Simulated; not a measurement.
**(PbS)1(CaSe)2 [001] superlattice, started as rocksalt type: phonon inputs changed**

Wanted: the effect of changed and faulty phonon settings on (PbS)1(CaSe)2 [001] superlattice, started as rocksalt type.

Program: an electronic-structure code. Level of theory: DFT PBEsol, scalar-relativistic, plane waves, PAW. Results are calculated unless marked as measured.

Report form: the programs' logs are mostly left out.

The structure was built from a prototype and need not be the compound's stable phase.

In doubt: the program warns that the response may not be converged on this k-mesh (step 2), which bears on the force constants and all frequencies.

## (1) Starting point

The structure is tetragonal, space group I4/mmm (No. 139). Conventional cell: a = 4.159 Å, b = 4.159 Å, c = 17.684 Å, α = 90.00°, β = 90.00°, γ = 90.00°. Ca has 1 S at 2.87 Å and 5 Se at 2.94 to 2.96 Å nearest. Pb has 4 S at 2.94 Å and 2 Se at 3.01 Å nearest. Nearest to S lie 2 Ca at 2.87 Å and 4 Pb at 2.94 Å. Nearest to Se lie 5 Ca at 2.94 to 2.96 Å and 1 Pb at 3.01 Å. Farther neighbours and most contacts between anions are not listed.

Structure file:

```cif
data_structure
_symmetry_space_group_name_H-M 'I4/mmm'
_symmetry_Int_Tables_number 139
_cell_length_a 4.1589
_cell_length_b 4.1589
_cell_length_c 17.6841
_cell_angle_alpha 90.000
_cell_angle_beta 90.000
_cell_angle_gamma 90.000
_cell_volume 305.87
loop_
_atom_site_label
_atom_site_type_symbol
_atom_site_symmetry_multiplicity
_atom_site_Wyckoff_symbol
_atom_site_fract_x
_atom_site_fract_y
_atom_site_fract_z
_atom_site_occupancy
Ca1 Ca 4 e 0.50000 0.50000 0.16231 1
Pb1 Pb 2 a 0.00000 0.00000 0.00000 1
S1 S 2 b 0.50000 0.50000 0.00000 1
Se1 Se 4 e 0.00000 0.00000 0.17012 1
```

## (2) Modes at Γ

The cell comes from relaxations at this level that are not shown. The zone centre is the only wavevector solved here; it holds the modes that light can see, as far as symmetry allows. The response to a homogeneous field gives the Born charges and the dielectric tensor, and its change with displacement the Raman tensors.

Input file input.yaml:

```yaml
crystal:
  lattice:
    - [2.9407700047, 2.9407700047, 0.0]
    - [-2.9407700047, 2.9407700047, 0.0]
    - [2.9407700047, 0.0, 8.8420649363]
  atoms:
    - { symbol: Ca, position: [0.3376879943, 0.6623120057, 0.3246240114] }
    - { symbol: Ca, position: [0.6623120057, 0.3376879943, 0.6753759886] }
    - { symbol: Pb, position: [0.0, 0.0, 0.0] }
    - { symbol: S, position: [0.5, 0.5, 0.0] }
    - { symbol: Se, position: [0.8298755172, 0.1701244828, 0.3402489656] }
    - { symbol: Se, position: [0.1701244828, 0.8298755172, 0.6597510344] }
kpoints:
  mp_grid: { grid: [8, 8, 8] }
hamiltonian:
  xc: pbesol
scf:
  occupations: { method: fixed }
output:
  eigenvalues: true
phonons:
  method: dfpt
  dielectric: true
  rigid_motions: translations
  raman: true
```

Started as:

```
$ dft run input.yaml --threads 4 --pin off --max-ram 14336MiB --backend cpu --events-out ev --progress --plain --runs-dir out
```

Run time: 46 min. Hardware: 4 threads of Arm Neoverse V2, shared host; peak memory 7.1 GiB; 3 h of CPU time.

This step gave:

```
gap on the k-mesh                                       : 1.226 eV
volume per atom                                         : 25.49 Å³
sum-rule residual before enforcement                    : 1.27e-4 eV/Å²
miss of the charge sum rule                             : 0.01536 e
estimated error of the dielectric tensor                : 0.05164
estimated error of the Born charges                     : 0.05147 e
point group                                             : 4/mmm
highest optical mode at the zone centre (no LO-TO term) : 201.9 cm⁻¹
lowest optical zone-centre mode                         : 47.17 cm⁻¹
mean high-frequency dielectric constant                 : 8.725
largest Born charge (third of the trace)                : 4.144 e
mean static dielectric constant                         : 29.50
top of the zone-centre spectrum with the field          : 253.1 cm⁻¹
```

Without the LO-TO term. Patterns of degenerate modes are one choice out of their space. The modes at Γ (shares of kinetic energy by element, %):

```csv
mode,frequency (cm⁻¹),symmetry,Ca %,Pb %,S %,Se %
1,0.0,acoustic,17,43,7,33
2,0.0,acoustic,17,43,7,33
3,0.0,acoustic,17,43,7,33
4,47.2,Eu,15,52,0,33
5,47.2,Eu,15,52,0,33
6,66.2,Eg,30,0,0,70
7,66.2,Eg,30,0,0,70
8,94.2,A2u,6,53,0,41
9,109.6,Eu,0,4,92,3
10,109.6,Eu,0,4,92,3
11,149.9,A1g,1,0,0,99
12,159.7,A2u,61,3,10,26
13,177.0,A1g,99,0,0,1
14,180.7,Eu,69,0,1,31
15,180.7,Eu,69,0,1,31
16,182.2,Eg,70,0,0,30
17,182.2,Eg,70,0,0,30
18,201.9,A2u,16,1,83,0
```

Displacements in mode 4 (47.2 cm⁻¹), the largest set to 1:
```
Ca1  0.00 -0.85  0.00
Ca2  0.00 -0.85  0.00
Pb3  0.00  1.00  0.00
S4   0.00  0.16  0.00
Se5  0.00 -0.91  0.00
Se6  0.00 -0.91  0.00
```

Displacements in mode 18 (201.9 cm⁻¹), the largest set to 1:
```
Ca1  0.00  0.00 -0.28
Ca2  0.00  0.00 -0.28
Pb3  0.00  0.00 -0.04
S4   0.00  0.00  1.00
Se5  0.00  0.00 -0.01
Se6  0.00  0.00 -0.01
```

Before it was imposed, the acoustic sum rule was missed by 1.3e-4 eV/Å² and the charge sum rule by 0.015 e. Small misses are needed for a sound result but don't prove that mesh and cutoff are converged. The lowest optical mode is real, 47.2 cm⁻¹.

The log warns of the k mesh: “the force constants stand on the 8×8×8 k-mesh, whose period is 10.46 times the interband length at k = (0.0000, -0.5000, 0.0000), direct gap 1.226 eV, under 14: take them and everything formed from them as unconverged”.

## (3) Test: a supercell key

The change under test: a supercell key. Against the base run the input also has no field response, no Raman tensors and a cap on SCF iterations.

input.yaml: that of step 2 with these lines changed.

```diff
@@ -18,2 +18,3 @@
   occupations: { method: fixed }
+  max_iter: 60
 output:
@@ -22,4 +23,2 @@
   method: dfpt
-  dielectric: true
-  rigid_motions: translations
-  raman: true
+  supercell: [2, 2, 2]
```

Elapsed: 0.02 s, on 4 threads; peak memory 0.031 GiB.

The input was rejected at the start.

The program's message: “Error: invalid value for `phonons.supercell`: set with method: dfpt — a finite-displacement knob: the key is read under method: fd alone, which displaces atoms in that supercell; dfpt displaces nothin …”

The fault put into the input: a supercell asked of linear response.

## (4) Test: a typed displacement of 0.002 Å

The change under test: a typed displacement of 0.002 Å. A short step drowns in force noise and a long one picks up anharmonic terms. Against the base run the input also has finite displacements, to which this key belongs, in place of linear response, in the unit cell, no field response and no Raman tensors.

input.yaml: that of step 3 with these lines changed.

```diff
@@ -18,3 +18,2 @@
   occupations: { method: fixed }
-  max_iter: 60
 output:
@@ -22,3 +21,4 @@
 phonons:
-  method: dfpt
-  supercell: [2, 2, 2]
+  method: fd
+  supercell: [1, 1, 1]
+  amplitude: 0.002
```

The job ended after 1.8 min (4 threads; peak memory 1.1 GiB; 7.2 min of CPU time).

This step gave:

```yaml
sum_rule_residual_before_enforcement: 4.40e-4 eV/Å²
lowest_optical_zone_centre_mode: 47.18 cm⁻¹
```

Without the LO-TO term. Patterns of degenerate modes are one choice out of their space. Modes at Γ, with each element's share of the kinetic energy:

(Unchanged from step 2.)

With finite displacements and a typed displacement of 0.002 Å in place of linear response, the modes at Γ move by less than 0.1 cm⁻¹.

## (5) What came out

| Property | Result |
| --- | --- |
| highest optical mode at the zone centre (no LO-TO term), base | 202 cm⁻¹ |
| lowest optical zone-centre mode, base | 47.2 cm⁻¹ |
| highest optical mode at the zone centre (no LO-TO term), a typed displacement of 0.002 Å | 202 cm⁻¹ |
| lowest optical zone-centre mode, a typed displacement of 0.002 Å | 47.2 cm⁻¹ |

What this shows: With a supercell key the run was refused at the start: a supercell asked of linear response. With finite displacements and a typed displacement of 0.002 Å in place of linear response, the modes at Γ move by less than 0.1 cm⁻¹. With the field response the log warns that the k mesh is coarse for the force constants too, so the frequencies may not be converged. Spin-orbit coupling is left out, which can matter for the heavy elements here. The starting cell was built on a prototype and not taken from a measurement, so the phase need not exist. These are harmonic frequencies at zero temperature: anharmonic shifts, linewidths and thermal expansion are left out.

[Logs are printed without paths, hosts, clocks, repeated set-up lines and the standing remarks that a program may print on its own settings, such as how far it seeks lower states.]

[Hosts, paths, dates, database ids (printed as entryN), source tags and the programs' standing remarks are cut or masked in the printed files.]
